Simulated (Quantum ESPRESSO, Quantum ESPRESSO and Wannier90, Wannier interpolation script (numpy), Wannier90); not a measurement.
**1T CrSeTe monolayer: anomalous Hall and Nernst conductivities from Wannier functions**

Wanted: a Wannier model of 1T CrSeTe monolayer with spin–orbit coupling, checked against the run, and its Hall response.

Main program and level: Quantum ESPRESSO and Wannier90; PBE with U = 1.75 eV on Cr, plane waves, spinors with spin–orbit coupling; Wannier interpolation.

## Step 1: Starting point

The cell holds 3 atoms: 1 Cr, 1 Se and 1 Te. Its edges and angles: a = 3.677 Å, b = 3.677 Å, c = 16.080 Å, α = 90.0°, β = 90.0°, γ = 120.0°. own sheet built from covalent radii, 13 A of vacuum; start for a relaxation. Vacuum lies along c.

 

## Step 2: Coarse relaxation

The built sheet is only a guess, so atoms and in-plane cell are relaxed first, cheaply: no spin–orbit coupling and a coarse mesh. The height of the cell is held.

Contents of relax.in:

```
&control
  calculation = 'vc-relax', prefix = 'w', outdir = './tmp', pseudo_dir = './pseudo', forc_conv_thr = 2e-03, etot_conv_thr = 1e-5, nstep = 45
/
&system
  ibrav = 0, nat = 3, ntyp = 3
  ecutwfc = 85
  occupations = 'smearing', smearing = 'fd', degauss = 0.003675
  nspin = 2
  starting_magnetization(1) = 0.321
/
&electrons
  conv_thr = 1e-09, mixing_beta = 0.4, electron_maxstep = 100
/
&ions
/
&cell
  cell_dofree = '2Dxy', press_conv_thr = 2.0
/
CELL_PARAMETERS angstrom
 3.6769600000 0.0000000000 0.0000000000
 -1.8384800000 3.1843410000 0.0000000000
 0.0000000000 0.0000000000 16.0800000000
ATOMIC_SPECIES
 Cr 1.0 Cr.upf
 Se 1.0 Se.upf
 Te 1.0 Te.upf
ATOMIC_POSITIONS crystal
 Cr 0.0000000000 0.0000000000 0.5062299300
 Se 0.3333333300 0.6666666700 0.5927550200
 Te 0.6666666700 0.3333333300 0.4010150400
K_POINTS automatic
 5 5 1 0 0 0
HUBBARD ortho-atomic
 U Cr-3d 1.75
```

Launch:

```bash
OMP_NUM_THREADS=1 mpirun -n 4 pw.x -nk 4 -in relax.in > relax.out
```

The program printed:

```text
[excerpt: banner, timings and solver notes left out]
Program PWSCF v.7.5 starts
     bravais-lattice index     =            0
     lattice parameter (alat)  =       6.9484  a.u.
     unit-cell volume          =    1270.5481 (a.u.)^3
     number of atoms/cell      =            3
     number of atomic types    =            3
     number of electrons       =        46.00
     number of Kohn-Sham states=           28
[...]
Called by h_psi:
                                        0.00s GPU  (    1918 calls)
     General routines
     Parallel routines
     Hubbard U routines
=------------------------------------------------------------------------------=
   JOB DONE.
=------------------------------------------------------------------------------=
=------------------------------------------------------------------------------=
   JOB DONE.
=------------------------------------------------------------------------------=
[key lines of the parts left out:]
!    total energy              =    -630.19022998 Ry
total magnetization       =     2.64 Bohr mag/cell
the Fermi energy is     0.5865 ev
convergence has been achieved in  17 iterations
```

Wall time 8.8 min (4 MPI ranks of Arm Neoverse V1, shared host); 35 min of CPU time.

Over 14 geometries the lattice constant goes from 3.677 to 3.617 Å and the thickness between the outer atoms from 3.08 to 3.22 Å; the total force ends at 0.0059 eV/Å.

## Step 3: Relaxation

A finer mesh and a tighter force limit finish the relaxation; a new start also renews the basis for the changed cell.

Contents of relax.in:

```
&control
  calculation = 'vc-relax', prefix = 'w', outdir = './tmp', pseudo_dir = './pseudo', forc_conv_thr = 4e-04, etot_conv_thr = 1e-5, nstep = 45
/
&system
  ibrav = 0, nat = 3, ntyp = 3
  ecutwfc = 85
  occupations = 'smearing', smearing = 'fd', degauss = 0.003675
  nspin = 2
  starting_magnetization(1) = 0.321
/
&electrons
  conv_thr = 1e-09, mixing_beta = 0.4, electron_maxstep = 100
/
&ions
/
&cell
  cell_dofree = '2Dxy', press_conv_thr = 0.5
/
CELL_PARAMETERS angstrom
 3.6169848257 0.0000000000 0.0000000000
 -1.8084924129 3.1324007442 0.0000000000
 0.0000000000 0.0000000000 16.0800000000
ATOMIC_SPECIES
 Cr 1.0 Cr.upf
 Se 1.0 Se.upf
 Te 1.0 Te.upf
ATOMIC_POSITIONS crystal
 Cr -0.0000000000 -0.0000000000 0.5109793876
 Se 0.3333333333 0.6666666667 0.5944840990
 Te 0.6666666667 0.3333333333 0.3945365034
K_POINTS automatic
 7 7 1 0 0 0
HUBBARD ortho-atomic
 U Cr-3d 1.75
```

The program printed:

```text
[excerpt: banner, timings and solver notes left out]
[banner, memory and clock lines left out]
     bravais-lattice index     =            0
     lattice parameter (alat)  =       6.8351  a.u.
     unit-cell volume          =    1229.4381 (a.u.)^3
     number of atoms/cell      =            3
     number of atomic types    =            3
     number of electrons       =        46.00
[...]
total   stress  (Ry/bohr**3)                   (kbar)     P=       -0.36
  -0.00000170  -0.00000000   0.00000000           -0.25       -0.00        0.00
  -0.00000000  -0.00000170   0.00000000           -0.00       -0.25        0.00
  -0.00000000  -0.00000000  -0.00000385           -0.00       -0.00       -0.57
     XML data file, charge density, pseudopotentials, collected wavefunctions
                                        0.00s GPU  (    2541 calls)
     Hubbard U routines
     Hubbard U routines
[key lines of the parts left out:]
!    total energy              =    -630.18906911 Ry
total magnetization       =     2.87 Bohr mag/cell
the Fermi energy is     0.7745 ev
convergence has been achieved in  17 iterations
```

Run time: 11 min. Hardware: 4 MPI ranks; 43 min of CPU time.

Over 14 geometries the lattice constant goes from 3.617 to 3.558 Å and the thickness between the outer atoms from 3.22 to 3.35 Å; the total force ends at 0.012 eV/Å.

## Step 4: Self-consistent run

Without spin–orbit coupling the anomalous Hall conductivity of a collinear magnet vanishes, so the run uses two-component states. It also sets the energy scale for the windows of the Wannier step. With the coupling on, the direction of the moments lowers the symmetry and decides which components may be finite.

Starting order: parallel moments, majority spin along (0.00, 0.00, 1.00).

Contents of scf.in:

```
&control
  calculation = 'scf', prefix = 'w', outdir = './tmp', pseudo_dir = './pseudo'
/
&system
  ibrav = 0, nat = 3, ntyp = 3
  ecutwfc = 80
  occupations = 'smearing', smearing = 'fd', degauss = 0.003675
  nbnd = 59
  noncolin = .true., lspinorb = .true.
  starting_magnetization(1) = 0.321, angle1(1) = 0.0000, angle2(1) = 0.0000
/
&electrons
  conv_thr = 1e-09, mixing_beta = 0.4, mixing_mode = 'plain', electron_maxstep = 100
/
CELL_PARAMETERS angstrom
 3.55833920 0.00000000 0.00000000
 -1.77916960 3.08161214 0.00000000
 0.00000000 0.00000000 16.08000000
ATOMIC_SPECIES
 Cr 1.0 Cr.upf
 Se 1.0 Se.upf
 Te 1.0 Te.upf
ATOMIC_POSITIONS crystal
 Cr -0.00000000 -0.00000000 0.51190014
 Se 0.33333333 0.66666667 0.59830921
 Te 0.66666667 0.33333333 0.38979064
K_POINTS automatic
 7 7 1 0 0 0
HUBBARD ortho-atomic
 U Cr-3d 1.75
```

Launch:

```bash
OMP_NUM_THREADS=1 mpirun -n 4 pw.x -nk 4 -in scf.in > scf.out
```

The program printed:

```text
[excerpt: banner, timings and solver notes left out]
[banner, memory and clock lines left out]
     bravais-lattice index     =            0
     lattice parameter (alat)  =       6.7243  a.u.
     unit-cell volume          =    1189.8932 (a.u.)^3
     number of atoms/cell      =            3
     number of atomic types    =            3
     number of electrons       =        46.00
     number of Kohn-Sham states=           59
     kinetic-energy cutoff     =      80.0000  Ry
     charge density cutoff     =     320.0000  Ry
     scf convergence threshold =      1.0E-09
     mixing beta               =       0.4000
     number of iterations used =            8  plain     mixing
     Exchange-correlation= PBE
                           (   1   4   3   4   0   0   0)
     Noncollinear calculation with spin-orbit
     Hubbard projectors: ortho-atomic
     Hubbard parameters of DFT+U (Dudarev formulation) in eV:
     U(Cr-3d) =  1.7500
     Internal variables: lda_plus_u =T, lda_plus_u_kind = 0
     Internal variables: orbital_resolved =F, hub_pot_fix =F, apply_U = F
     celldm(1)=   6.724287  celldm(2)=   0.000000  celldm(3)=   0.000000
     celldm(4)=   0.000000  celldm(5)=   0.000000  celldm(6)=   0.000000
     crystal axes: (cart. coord. in units of alat)
               a(1) = (   1.000000   0.000000   0.000000 )
               a(2) = (  -0.500000   0.866025   0.000000 )
               a(3) = (   0.000000   0.000000   4.518962 )
     reciprocal axes: (cart. coord. in units 2 pi/alat)
               b(1) = (  1.000000  0.577350 -0.000000 )
               b(2) = (  0.000000  1.154701  0.000000 )
               b(3) = (  0.000000 -0.000000  0.221290 )
     PseudoPot. # 1 for Cr read from file:
     ./pseudo/Cr.upf
     Pseudo is Norm-conserving + core correction, Zval = 14.0
     Generated using ONCVPSP code by D. R. Hamann
     PseudoPot. # 2 for Se read from file:
     ./pseudo/Se.upf
     Pseudo is Norm-conserving + core correction, Zval = 16.0
     Generated using ONCVPSP code by D. R. Hamann
     PseudoPot. # 3 for Te read from file:
     ./pseudo/Te.upf
     Pseudo is Norm-conserving + core correction, Zval = 16.0
     Generated using ONCVPSP code by D. R. Hamann
     atomic species   valence    mass     pseudopotential
     Cr               14.00     1.00000     Cr( 1.00)
     Se               16.00     1.00000     Se( 1.00)
[... cut ...]
   -39.5791 -39.2761 -36.5322 -36.5182 -36.4595 -36.4540 -35.0854 -35.0619
   -35.0270 -35.0072 -34.9894 -34.9792 -11.3812 -11.1819  -9.6690  -9.6028
    -3.4962  -2.9856  -2.9157  -2.6768  -2.3366  -1.8387  -1.5731  -1.3256
    -0.9713  -0.7759  -0.5430  -0.3832  -0.1607   0.0040   0.6982   2.1185
     2.7220   3.3469   3.8387   4.2650   4.7096   4.8521   6.1812   6.7073
     7.2191   7.4928   7.5501
          k =-0.1429 0.5774 0.0000 ( 14342 PWs)   bands (ev):
   -71.6021 -68.2446 -46.7214 -46.6717 -46.6595 -46.6447 -45.8492 -45.7935
   -45.7725 -45.7581 -45.7531 -45.7445 -43.4316 -43.0959 -42.6868 -39.8861
   -39.5784 -39.2793 -36.5312 -36.5172 -36.4592 -36.4537 -35.0838 -35.0605
   -35.0271 -35.0074 -34.9886 -34.9783 -11.1715 -10.9684  -9.2512  -9.1783
    -4.1898  -3.7281  -3.2203  -3.0556  -2.2556  -1.8423  -1.3535  -1.1859
    -0.9537  -0.8483  -0.7842  -0.4918  -0.3342  -0.2356   0.3211   2.2423
     2.6758   3.3333   4.1373   4.2578   4.5867   4.8933   5.5090   6.1943
     7.1768   7.4618   8.2787
          k =-0.2857 0.4949 0.0000 ( 14394 PWs)   bands (ev):
   -71.6018 -68.2448 -46.7213 -46.6717 -46.6594 -46.6448 -45.8492 -45.7936
   -45.7724 -45.7582 -45.7530 -45.7444 -43.4328 -43.0957 -42.6870 -39.8860
   -39.5782 -39.2806 -36.5308 -36.5168 -36.4592 -36.4536 -35.0833 -35.0598
   -35.0274 -35.0077 -34.9885 -34.9782 -11.1272 -10.9274  -9.1636  -9.0887
    -3.5904  -3.2832  -3.1376  -2.7813  -2.6615  -2.1028  -1.9609  -1.5887
    -1.4237  -1.2199  -0.9233  -0.5963  -0.4263  -0.1727   0.1334   1.8759
     2.6921   3.5083   3.9615   4.3997   4.5538   4.8745   5.8301   6.4013
     7.1439   7.6687   7.8197
     the Fermi energy is     0.8179 ev
!    total energy              =    -630.02863058 Ry
     estimated scf accuracy    <          9.3E-10 Ry
     smearing contrib. (-TS)   =      -0.00118412 Ry
     internal energy E=F+TS    =    -630.02744646 Ry
     The total energy is F=E-TS. E is the sum of the following terms:
     one-electron contribution =   -1896.27901512 Ry
     hartree contribution      =     947.16633748 Ry
     xc contribution           =    -124.12135658 Ry
     ewald contribution        =     443.13200324 Ry
     Hubbard energy            =       0.07458453 Ry
     total magnetization       =     0.00    -0.00     2.86 Bohr mag/cell
     absolute magnetization    =     3.93 Bohr mag/cell
     convergence has been achieved in  14 iterations
     XML data file, charge density, pseudopotentials, collected wavefunctions
                                        0.00s GPU  (     203 calls)
     Hubbard U routines
Note: The following floating-point exceptions are signalling: IEEE_UNDERFLOW_FLAG
Note: The following floating-point exceptions are signalling: IEEE_UNDERFLOW_FLAG
Note: The following floating-point exceptions are signalling: IEEE_UNDERFLOW_FLAG
Note: The following floating-point exceptions are signalling: IEEE_UNDERFLOW_FLAG
Note: The following floating-point exceptions are signalling: IEEE_UNDERFLOW_FLAG
Note: The following floating-point exceptions are signalling: IEEE_UNDERFLOW_FLAG
Note: The following floating-point exceptions are signalling: IEEE_UNDERFLOW_FLAG
```

It took 2.4 min on 4 MPI ranks.

Read from the output:

```yaml
fermi_energy: 0.8179 eV
magnetization: 0, 0, 2.86 μB
absolute_magnetization: 3.93 μB
```

Spin moment in the sphere by atom:

```csv
atom,x (μB),y (μB),z (μB),size
Cr1,0.00,0.00,3.00,3.00
Se2,0.00,0.00,-0.23,0.23
Te3,0.00,0.00,-0.12,0.12
```

The run ends ferromagnetic, in the typed pattern.

## Step 5: Reference path

A path that lies mostly off the mesh serves as the test of the interpolation.

Contents of bands.in:

```
&control
  calculation = 'bands', prefix = 'w', outdir = './tmp', pseudo_dir = './pseudo', verbosity = 'low'
/
&system
  ibrav = 0, nat = 3, ntyp = 3
  ecutwfc = 80
  occupations = 'smearing', smearing = 'fd', degauss = 0.003675
  nbnd = 59
  noncolin = .true., lspinorb = .true.
  starting_magnetization(1) = 0.321, angle1(1) = 0.0000, angle2(1) = 0.0000
/
&electrons
  conv_thr = 1e-09, mixing_beta = 0.4, mixing_mode = 'plain', electron_maxstep = 100, diago_full_acc = .true.
/
CELL_PARAMETERS angstrom
 3.55833920 0.00000000 0.00000000
 -1.77916960 3.08161214 0.00000000
 0.00000000 0.00000000 16.08000000
ATOMIC_SPECIES
 Cr 1.0 Cr.upf
 Se 1.0 Se.upf
 Te 1.0 Te.upf
ATOMIC_POSITIONS crystal
 Cr -0.00000000 -0.00000000 0.51190014
 Se 0.33333333 0.66666667 0.59830921
 Te 0.66666667 0.33333333 0.38979064
K_POINTS crystal_b
4
 0.00000000 0.00000000 0.00000000 10
 0.50000000 -0.00000000 0.00000000 10
 0.33333333 0.33333333 0.00000000 10
 0.00000000 0.00000000 0.00000000 10
HUBBARD ortho-atomic
 U Cr-3d 1.75
```

Launch:

```bash
OMP_NUM_THREADS=1 mpirun -n 4 pw.x -nk 4 -in bands.in > bands.out
```

The program printed:

```text
[excerpt: banner, timings and solver notes left out]
[banner, memory and clock lines left out]
     bravais-lattice index     =            0
     lattice parameter (alat)  =       6.7243  a.u.
     unit-cell volume          =    1189.8932 (a.u.)^3
     number of atoms/cell      =            3
     number of atomic types    =            3
     number of electrons       =        46.00
     number of Kohn-Sham states=           59
     kinetic-energy cutoff     =      80.0000  Ry
     charge density cutoff     =     320.0000  Ry
     Exchange-correlation= PBE
[...]
-45.7742 -45.7583 -45.7530 -45.7450 -43.4161 -43.0995 -42.6726 -39.8705
   -39.5821 -39.2597 -36.5376 -36.5236 -36.4610 -36.4555 -35.0937 -35.0700
   -35.0262 -35.0059 -34.9934 -34.9838 -12.2957 -12.1354 -10.9971 -10.8882
    -3.8182  -3.2581  -1.8020  -1.7919  -1.4234  -0.8936  -0.8289  -0.7776
    -0.2465  -0.0254   0.2946   2.1837   2.2087   2.6995   2.8129   3.5464
     3.6087   3.6381   3.6961   4.0773   4.9458   5.0785   5.1833   5.2562
     6.1518   6.1543   6.5411
     XML data file, pseudopotentials, collected wavefunctions
                                        0.00s GPU  (     520 calls)
     Hubbard U routines
     Hubbard U routines
```

Run time: 3.9 min. Hardware: 4 MPI ranks; 16 min of CPU time.

## Step 6: States on the Wannier mesh

This interface needs every point of a uniform mesh, without symmetry, and many empty states for the outer window.

Contents of nscf.in:

```
&control
  calculation = 'nscf', prefix = 'w', outdir = './tmp', pseudo_dir = './pseudo', verbosity = 'low'
/
&system
  ibrav = 0, nat = 3, ntyp = 3
  ecutwfc = 80
  occupations = 'smearing', smearing = 'fd', degauss = 0.003675
  nbnd = 122
  noncolin = .true., lspinorb = .true.
  starting_magnetization(1) = 0.321, angle1(1) = 0.0000, angle2(1) = 0.0000
  nosym = .true., noinv = .true.
/
&electrons
  conv_thr = 1e-09, mixing_beta = 0.4, mixing_mode = 'plain', electron_maxstep = 100, diago_full_acc = .true.
/
CELL_PARAMETERS angstrom
 3.55833920 0.00000000 0.00000000
 -1.77916960 3.08161214 0.00000000
 0.00000000 0.00000000 16.08000000
ATOMIC_SPECIES
 Cr 1.0 Cr.upf
 Se 1.0 Se.upf
 Te 1.0 Te.upf
ATOMIC_POSITIONS crystal
 Cr -0.00000000 -0.00000000 0.51190014
 Se 0.33333333 0.66666667 0.59830921
 Te 0.66666667 0.33333333 0.38979064
K_POINTS crystal
25
 0.0000000000 0.0000000000 0.0000000000 0.04000000
 0.0000000000 0.2000000000 0.0000000000 0.04000000
 0.0000000000 0.4000000000 0.0000000000 0.04000000
 ... (the rest of the uniform mesh)
HUBBARD ortho-atomic
 U Cr-3d 1.75
```

Launch:

```bash
OMP_NUM_THREADS=1 mpirun -n 4 pw.x -nk 4 -in nscf.in > nscf.out
```

The program printed:

```text
[excerpt: banner, timings and solver notes left out]
[banner, memory and clock lines left out]
     bravais-lattice index     =            0
     lattice parameter (alat)  =       6.7243  a.u.
     unit-cell volume          =    1189.8932 (a.u.)^3
     number of atoms/cell      =            3
     number of atomic types    =            3
     number of electrons       =        46.00
     number of Kohn-Sham states=          122
     kinetic-energy cutoff     =      80.0000  Ry
     charge density cutoff     =     320.0000  Ry
[...]
13.3232  13.4084  13.7339  13.7941  14.4637  14.4905  14.8372  14.8868
    15.0769  15.1222  15.3326  15.4218  16.1891  16.2611  16.4573  16.5316
    17.1271  17.1699  17.2407  17.4726  17.5915  17.7202  17.9507  18.0081
    18.3313  18.4977  18.6472  18.6628  18.7009  18.7742  19.0028  19.0912
    20.2352  20.3760  20.5436  20.6938  21.0301  21.1438  21.7789  21.8388
    22.0500  22.1304
     the Fermi energy is     0.8455 ev
     (compare with:     0.8179 eV, computed in scf)
     XML data file, pseudopotentials, collected wavefunctions
                                        0.00s GPU  (     508 calls)
     Hubbard U routines
     Hubbard U routines
```

Run time: 12 min. Hardware: 4 MPI ranks.

## Step 7: The interface to Wannier90

Overlaps between neighbouring points give spreads and the position operator; the spin matrices serve the spin current.

Contents of pw2wan.in:

```
&inputpp
  outdir = './tmp', prefix = 'w', seedname = 'w'
  write_mmn = .true., write_amn = .true., write_spn = .true., spn_formatted = .true.
/
```

Launch:

```bash
OMP_NUM_THREADS=1 mpirun -n 4 pw2wannier90.x -in pw2wan.in > pw2wannier90.out
```

The program printed:

```text
[excerpt: banner, timings and solver notes left out]
[banner, memory and clock lines left out]
     Reading nscf_save data
     ./tmp/w.save/
     IMPORTANT: XC functional enforced from input :
     Exchange-correlation= PBE
                           (   1   4   3   4   0   0   0)
     Any further DFT definition will be discarded
     Please, verify this is what you really want
     Reading collected, re-writing distributed wavefunctions
      Spin CASE ( non-collinear )
  Wannier mode is: standalone
  -----------------
  *** Reading nnkp
  -----------------
[...]
0.000000    0.000000    2.313257  2  1  1    1.000000
[... cut ...]
  *** Compute  A projections
  Number of local k points =       25
  AMN calculated
  ---------------
  *** Compute  M
  ---------------
  Number of local k points =       25
  MMN calculated
  ------------------
  *** Compute  Spin
  ------------------
  Number of local k points =       25
  SPIN calculated
  *** Orbital terms are not computed
  *** SHC terms are not computed
  ----------------
  *** Write bands
  ----------------
  *** Plot info is not printed
  *** Parity info is not printed
  ------------
  *** Stop pp
  ------------
     Internal routines:
     Internal routines:
```

It took 64 s on 4 MPI ranks; 4.2 min of CPU time.

(Continued in part 2 of 3.)

[Logs and program files are shortened in this print: banners, set-up blocks, solver, clock and traceback lines can be left out without a mark of their own.]

[Logs are printed without paths, hosts, clocks, repeated set-up lines and the standing remarks that a program may print on its own settings, such as how far it seeks lower states.]

[Hosts, paths, dates, database ids (printed as entryN), source tags and the programs' standing remarks are cut or masked in the printed files.]

[Where a cell is said to come from a database of computed structures, the database is the Materials Project.]

[Lattice constants of own cells that a recipe calls measured were typed without a cited source.]
